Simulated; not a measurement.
# How the conductance of TiC/AlN/NbN changes with thickness, part 8 of 8

Wanted: T(E), the conductance and its decay constant for TiC/AlN/NbN. The lower electrode is TiC rock salt(001), the upper one NbN rock salt(001); the barrier is AlN zinc blende(001) (N and Al faces). In the first transport cell, after relaxation, the nearest pair of electrode and barrier is Ti–N at 2.26 Å, at a slant, at the lower face and N–Al at 3.25 Å, at a slant, at the upper one. All share a net of side 3.087 Å, which strains the lower electrode by +0.8 %, the upper one by -1.2 % and the barrier by -0.8 %, against typed lattice constants near PBE's. The first steps treat the bulk electrodes alone.

PBE DFT, plane waves, PAW files (the session's first sound run).

So far. Step 7 (Conductance on a fine mesh, atomic planes in the …): G = 1.8e12 S/m² (1/G = 0.547 Ω µm²), 0.16 times the step before of this kind. The largest error estimate is 27 %, from the mesh across the current. In the worse lead the potential repeats within 10 meV, which the program lets pass, though it still puts 14 % of error on the junction's conductance through them. Step 8 (Conductance on a fine mesh, 56 atoms): G = 6.4e11 S/m² (1/G = 1.56 Ω µm²), 0.35 times the step before of this kind.

## (13) Conductance, 68 atoms

Level of this step: PBE DFT, plane waves, PAW files; ballistic transmission by layer matching between semi-infinite leads.

System of this step: TiC/AlN/NbN. The cell holds 68 atoms: 12 C, 12 Ti, 22 N, 10 Al and 12 Nb. Its edges and angles: a = 3.087 Å, b = 3.087 Å, c = 87.884 Å, α = 90.0°, β = 90.0°, γ = 90.0°. Regions: left electrode, 24 atoms (12 C and 12 Ti); barrier, 20 atoms (10 N and 10 Al); right electrode, 24 atoms (12 N and 12 Nb). Vacuum lies along c.

Barrier layers are added or taken out in the middle, and the relaxed faces stay.

File input.yaml:

```yaml
crystal:
  lattice:
    - [3.087, 0.0, 0.0]
    - [0.0, 3.087, 0.0]
    - [0.0, 0.0, 87.8844356397]
  atoms:
    - { symbol: C, position: [0.5, 0.5, 0.0796500535] }
    - { symbol: Ti, position: [0.0, 0.0, 0.0796500535] }
    - { symbol: C, position: [0.0, 0.0, 0.1042126902] }
    - { symbol: Ti, position: [0.5, 0.5, 0.1042126902] }
    - { symbol: C, position: [0.5, 0.5, 0.1287753269] }
    - { symbol: Ti, position: [0.0, 0.0, 0.1287753269] }
    - { symbol: C, position: [0.0, 0.0, 0.1533379636] }
    - { symbol: Ti, position: [0.5, 0.5, 0.1533379636] }
    - { symbol: C, position: [0.5, 0.5, 0.1779006003] }
    - { symbol: Ti, position: [0.0, 0.0, 0.1779006003] }
    - { symbol: C, position: [0.0, 0.0, 0.202463237] }
    - { symbol: Ti, position: [0.5, 0.5, 0.202463237] }
    - { symbol: C, position: [0.5, 0.5, 0.2270258737] }
    - { symbol: Ti, position: [0.0, 0.0, 0.2270258737] }
    - { symbol: C, position: [0.0, 0.0, 0.2515885104] }
    - { symbol: Ti, position: [0.5, 0.5, 0.2515885104] }
    - { symbol: C, position: [0.5, 0.5, 0.2761511472] }
    - { symbol: Ti, position: [0.0, 0.0, 0.2761511472] }
    - { symbol: C, position: [0.0, 0.0, 0.3007137839] }
    - { symbol: Ti, position: [0.5, 0.5, 0.3007137839] }
    - { symbol: C, position: [0.5, 0.5, 0.3252764206] }
    - { symbol: Ti, position: [0.0, 0.0, 0.3252764206] }
    - { symbol: C, position: [0.0, 0.0, 0.3491854887] }
    - { symbol: Ti, position: [0.5, 0.5, 0.349848838] }
    - { symbol: "N", position: [0.5, 0.0, 0.3685551975] }
    - { symbol: Al, position: [0.5, 0.5, 0.3813546224] }
    - { symbol: "N", position: [0.0, 0.5, 0.3940641135] }
    - { symbol: Al, position: [0.0, 0.0, 0.4066595725] }
    - { symbol: "N", position: [0.5, 0.0, 0.4193133613] }
    - { symbol: Al, position: [0.5, 0.5, 0.4319086677] }
    - { symbol: "N", position: [0.0, 0.5, 0.4445624565] }
    - { symbol: Al, position: [0.0, 0.0, 0.4571577629] }
    - { symbol: "N", position: [0.5, 0.0, 0.4698115517] }
    - { symbol: Al, position: [0.5, 0.5, 0.4824068581] }
    - { symbol: "N", position: [0.0, 0.5, 0.4950606469] }
    - { symbol: Al, position: [0.0, 0.0, 0.5076559532] }
    - { symbol: "N", position: [0.5, 0.0, 0.5203097421] }
    - { symbol: Al, position: [0.5, 0.5, 0.5329050484] }
    - { symbol: "N", position: [0.0, 0.5, 0.5455588373] }
    - { symbol: Al, position: [0.0, 0.0, 0.5581541436] }
    - { symbol: "N", position: [0.5, 0.0, 0.5708079324] }
    - { symbol: Al, position: [0.5, 0.5, 0.5834032388] }
    - { symbol: "N", position: [0.0, 0.5, 0.5960396488] }
    - { symbol: Al, position: [0.0, 0.0, 0.609113447] }
    - { symbol: "N", position: [0.5, 0.0, 0.6416719239] }
    - { symbol: Nb, position: [0.0, 0.5, 0.6425074744] }
    - { symbol: "N", position: [0.0, 0.5, 0.6673619415] }
    - { symbol: Nb, position: [0.5, 0.0, 0.6673619415] }
    - { symbol: "N", position: [0.5, 0.0, 0.692660742] }
    - { symbol: Nb, position: [0.0, 0.5, 0.692660742] }
    - { symbol: "N", position: [0.0, 0.5, 0.7179595425] }
    - { symbol: Nb, position: [0.5, 0.0, 0.7179595425] }
    - { symbol: "N", position: [0.5, 0.0, 0.743258343] }
    - { symbol: Nb, position: [0.0, 0.5, 0.743258343] }
    - { symbol: "N", position: [0.0, 0.5, 0.7685571435] }
    - { symbol: Nb, position: [0.5, 0.0, 0.7685571435] }
    - { symbol: "N", position: [0.5, 0.0, 0.793855944] }
    - { symbol: Nb, position: [0.0, 0.5, 0.793855944] }
    - { symbol: "N", position: [0.0, 0.5, 0.8191547445] }
    - { symbol: Nb, position: [0.5, 0.0, 0.8191547445] }
    - { symbol: "N", position: [0.5, 0.0, 0.844453545] }
    - { symbol: Nb, position: [0.0, 0.5, 0.844453545] }
    - { symbol: "N", position: [0.0, 0.5, 0.8697523455] }
    - { symbol: Nb, position: [0.5, 0.0, 0.8697523455] }
    - { symbol: "N", position: [0.5, 0.0, 0.895051146] }
    - { symbol: Nb, position: [0.0, 0.5, 0.895051146] }
    - { symbol: "N", position: [0.0, 0.5, 0.9203499465] }
    - { symbol: Nb, position: [0.5, 0.0, 0.9203499465] }
kpoints:
  mp_grid: { grid: [10, 10, 1] }
scf:
  occupations: { method: fermi_dirac, width: 0.1 }
  max_iter: 150
hamiltonian:
  xc: pbe
output:
  transmission:
    kmesh: [26, 26]
    e_range: [-0.26, 0.27]
    de: 0.0375
    leads: [[10, 12], [56, 58]]
```

Command:

```bash
dft run input.yaml --threads 4 --pin off --max-ram 12288MiB --backend cpu --events-out ev --progress --plain --runs-dir out
```

Numbers of over 12 decimals in the logs are rounded to 6 here.

Output:

```text
Engine: dft, aarch64-unknown-linux-gnu
Pseudopotentials: kind: paw
Pseudopotential: C, paw, valence charge 4, recommended cutoff 420 eV (normal), C.paw
Pseudopotential: Ti, paw, valence charge 12, recommended cutoff 420 eV (normal), Ti.paw
Pseudopotential: N, paw, valence charge 5, recommended cutoff 420 eV (normal), N.paw
Pseudopotential: Al, paw, valence charge 3, recommended cutoff 420 eV (normal), Al.paw
Pseudopotential: Nb, paw, valence charge 13, recommended cutoff 420 eV (normal), Nb.paw
Functional definition: PBE
  parameter kappa = 0.804
  parameter beta = 0.066725
  exchange = pbe_x(kappa = kappa, mu = beta*pi^2/3)
  correlation = pbe_c(beta = beta)
Crystal: 68 atoms, lattice volume = 837.501 Å³
Basis set: ecut = 420 eV, 16509 PW (Γ)
Bands: 312, of which v1, the nominal top of the filled ones, is band 244 counted from 1 (243 counted from 0)
Symmetry: 4 space group operations
Space group: Pmm2 (ITA 25), of the structure as read, at distance tolerance 9.4e-5 Å
k-points: 36 of 100
Non-local potential: C, projectors of the file, l = 0: 2, l = 1: 2, l = 2: 1
Non-local potential: Ti, projectors of the file, l = 0: 3, l = 1: 2, l = 2: 3, l = 3: 1
Non-local potential: N, projectors of the file, l = 0: 2, l = 1: 2, l = 2: 1
Non-local potential: Al, projectors of the file, l = 0: 2, l = 1: 2, l = 2: 1
Non-local potential: Nb, projectors of the file, l = 0: 3, l = 1: 2, l = 2: 2, l = 3: 1
PAW form: soft (Blöchl's): semilocal exchange-correlation on the pseudo side does not see the compensation charge
PAW one-centre angular grid: C, 110 points (default); XC on 64 Gauss nodes
PAW one-centre angular grid: Ti, 590 points (default); XC on 64 Gauss nodes
PAW one-centre angular grid: N, 110 points (default); XC on 64 Gauss nodes
PAW one-centre angular grid: Al, 110 points (default); XC on 64 Gauss nodes
PAW one-centre angular grid: Nb, 590 points (default); XC on 64 Gauss nodes
Initial density: superposition of atomic densities (neutral atoms: chi_scale 0, normalization atom), corrected by the library's trained network
Initial wavefunctions: pseudopotential atomic-orbital guess
Functional: x = pbe(κ = 0.804, μ = 0.219515), c = pbe(β = 0.066725)
```

Wall time 86 s (4 threads of Arm Neoverse V2, shared host); peak memory 8.6 GiB.

The run was cut off at its time limit.

## (14) Decay with thickness

This step: Fit of the logarithm of the conductance against the barrier's thickness, from PBE DFT, plane waves, PAW files.

No new run: the logarithm is fitted against the thickness.

Numbers from this step:

| Item | Value |
| --- | --- |
| decay constant of the conductance | 0.65 Å⁻¹ |
| r.m.s. misfit of ln G | 0.19 |

From the end points alone, β = ln(1.14e+13 / 6.42e+11) / 4.44 Å = 2.88 / 4.44 Å = 0.65 Å⁻¹.

## (15) What came out

```yaml
1_g_at_7p96_a_gap: 0.0877 Ω um²
1_g_at_12p4_a_gap: 1.56 Ω um²
decay_constant_beta: 0.65 Å⁻¹
```

In words: A fit of ln G against d gives β = 0.65 Å⁻¹, and step by step the slopes are 0.83 and 0.47 Å⁻¹. They differ by more than a fifth, so the fit is an average; how much of this is a real bend and how much error of the runs wasn't traced. At the Fermi level the layers of the barrier in the wide-window run (8 planes) hold from 0.013 to 0.67 states an eV and atom. The program's largest error estimate on these conductances is 39 %, from the mesh across the current, in the run that gave 6.4e11 S/m². No spin-orbit coupling, phonons, disorder or image charges enter; the interfaces are ordered, one cell wide and lattice-matched by strain. Semilocal gaps are too small, which can bring a band edge of the barrier nearer to the Fermi level than it is.

[Logs are printed without paths, hosts, clocks, repeated set-up lines and the standing remarks that a program may print on its own settings, such as how far it seeks lower states.]

[Hosts, paths, dates, database ids (printed as entryN), source tags and the programs' standing remarks are cut or masked in the printed files.]
